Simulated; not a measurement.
## Te2Mo monolayer (1T): optical mode 3 Eu against strain, fitted and tested on a withheld row

System: Te2Mo monolayer (1T), 1 Mo and 2 Te in the cell. From the study “Te2Mo monolayer (1T) under biaxial strain in the plane of the sheet”.

Method: DFT PBEsol, scalar-relativistic, plane waves, PAW; PAW set soft_1. Settings shared by all rows: cutoff 420 eV. These are harmonic frequencies at zero temperature: anharmonic shifts, linewidths and thermal expansion are left out. Spin-orbit coupling is left out, which can matter for the heavy elements here. The starting cell was built on a prototype and not taken from a measurement. The PAW files were made for PBE; the program adapts parts of them to the functional of the run, but their partial waves stay those of PBE, an approximation that was not tested in this session. Only the zone centre was solved, so an instability at another wavevector cannot show here.

Optical modes are counted from below at rest and tracked from member to member by their patterns, and modes that stay within 0.3 cm⁻¹ of each other stand once; labels, where given, are those at rest; the cell is clamped and the atoms are relaxed; all runs use 15×15×1 k points and Methfessel-Paxton smearing of 0.2 eV.

The table, with one value held back:

| strain (%) | optical mode 3 Eu (cm⁻¹) |
| --- | --- |
| -3 | ? |
| -2 | 185.67 |
| -1 | 183.32 |
| 0 | 180.71 |
| 1 | 177.68 |
| 2 | 174.21 |
| 3 | 170.27 |
| 4 | 165.81 |
| 5 | 160.75 |

Choose a law, fit it, and give the withheld optical mode 3 Eu (strain = -3 %).

**Law.** A mode that keeps its pattern shifts smoothly with strain, linearly at first; a cubic holds the slope and its change. In symbols, ω = c0 + c1 x + c2 x² + c3 x³, x in %, with optical mode 3 Eu in cm⁻¹.

**Fit.** Least squares on 8 rows gives c0 = 180.696, c1 = -2.8273, c2 = -0.18946 and c3 = -0.0085859.

| strain (%) | computed | fit | computed − fit |
| --- | --- | --- | --- |
| -2 | 185.67 | 185.661 | 0.009 |
| -1 | 183.32 | 183.342 | -0.022 |
| 0 | 180.71 | 180.696 | 0.014 |
| 1 | 177.68 | 177.671 | 0.009 |
| 2 | 174.21 | 174.215 | -0.005 |
| 3 | 170.27 | 170.277 | -0.007 |
| 4 | 165.81 | 165.806 | 0.004 |
| 5 | 160.75 | 160.750 | 0.000 |

At zero strain the mode shifts by -2.83 cm⁻¹, or -1.56 %, for each percent of strain.

**Prediction.** At strain = -3 % the law predicts 187.705 cm⁻¹. The computed value is 187.40 cm⁻¹, 0.305 below the prediction (0.2 % of it). The row lies beyond the fitted rows, so this is an extrapolation. The miss is 28 times the rms residual of the fit, 0.011.

Wall times in the study that this comes from, which may hold more runs than are used here (PBEsol, Te2Mo, 3 atoms, cutoff 420 eV), all on 4 threads of Arm Neoverse V1, shared host:

| run | k-mesh | runs | wall time |
| --- | --- | --- | --- |
| cell relaxation | 6×6×1 | 1 | 8.9 s |
| cell relaxation | 15×15×1 | 2 | 23 to 25 s each |
| DFPT phonons | 15×15×1 | 9 | 1.9 to 2.7 min each |
| relaxation of atoms | 15×15×1 | 8 | 17 to 22 s each |

[Hosts, paths, dates, database ids (printed as entryN), source tags and the programs' standing remarks are cut or masked in the printed files.]
